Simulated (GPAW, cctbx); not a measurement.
# Reading charge transfer from structure factors

NaWO3, Pm-3m (no. 221), a = 3.9150 Å, b = 3.9150 Å, c = 3.9150 Å, α = 90.00°, β = 90.00°, γ = 90.00°.

| atom | mult. | x | y | z |
| --- | --- | --- | --- | --- |
| W1 | 1 | 1/2 | 1/2 | 1/2 |
| Na1 | 1 | 0 | 0 | 0 |
| O1 | 3 | 0 | 1/2 | 1/2 |

The structure was built from the perovskite structure type, with a starting volume within about 10 % of a database entry's, and then relaxed; it need not be the stable form.

Absolute values of the static structure factors of the conventional cell from DFT (PBE, GPAW) against free spherical atoms, in electrons:

```csv
hkl,d (Å),free atoms,crystal
010,3.915,65.24,65.40
011,2.768,66.51,66.03
111,2.260,37.19,36.34
020,1.958,80.09,80.60
021,1.751,53.63,53.73
121,1.598,57.35,57.26
022,1.384,67.59,67.69
122,1.305,47.65,47.64
030,1.305,47.65,47.88
031,1.238,51.34,51.50
```

**Question.** Which way does charge move, and which reflections show it best?

Project each element's phase sum on the total phase. |F| rises if density moves to atoms that scatter in phase and falls if it moves to atoms that scatter against it; the rule is for low angles, since changes of shape take over beyond. Where all elements are in phase the terms compete, and the compactness of the donor's and the acceptor's density matters too.

| hkl | W in phase | Na in phase | O in phase | change (e) | (%) |
| --- | --- | --- | --- | --- | --- |
| 010 | +1.0 | -1.0 | +1.0 | +0.17 | +0.3 |
| 011 | +1.0 | +1.0 | -1.0 | -0.48 | -0.7 |
| 111 | +1.0 | -1.0 | -3.0 | -0.84 | -2.3 |
| 020 | +1.0 | +1.0 | +3.0 | +0.51 | +0.6 |
| 021 | +1.0 | -1.0 | +1.0 | +0.10 | +0.2 |
| 121 | +1.0 | +1.0 | -1.0 | -0.09 | -0.2 |
| 022 | +1.0 | +1.0 | +3.0 | +0.10 | +0.1 |
| 122 | +1.0 | -1.0 | +1.0 | -0.01 | 0.0 |

Low-angle reflections that set elements apart and change by more than 0.05 e: 010, 011, 111 and 021. The signs fit a gain of density on O and a loss on W and Na. The best witness is 111, -2.3 %, where O enters with -3.0. The real-space density agrees: Voronoi charges W +0.56, Na +0.34, O -0.30 e. The shortest bond, W–O, has Δρ = +0.01 e/Å³ at its midpoint, low for a shared bond; with the charge transfer this is a polar contact.

Measured cost of the runs behind these results (NaWO3), on shared hosts:

| program | run | level | atoms | k-mesh | cutoff | hardware | wall time |
| --- | --- | --- | --- | --- | --- | --- | --- |
| GPAW | relaxation | PBE | 5 | 4×4×4 | 900 eV | 4 MPI ranks of Arm Neoverse V1 | 32 s |
| GPAW | SCF and density | PBE | 5 | 5×5×5 | 550 eV | 4 MPI ranks of Arm Neoverse V1 | 9.9 s |
| cctbx | structure factors | – | – | – | – | 1 thread of Arm Neoverse V1 | 0.37 s |

Each time is that of one step. Some steps read the files of earlier runs, which need not all be listed here.

[Outputs are excerpts: Python notices, other lines and further rows are left out; steps that failed or that the build refused (PBEsol, TPSS) are not shown.]

[Logs are printed without paths, hosts, clocks, repeated set-up lines and the standing remarks that a program may print on its own settings, such as how far it seeks lower states.]
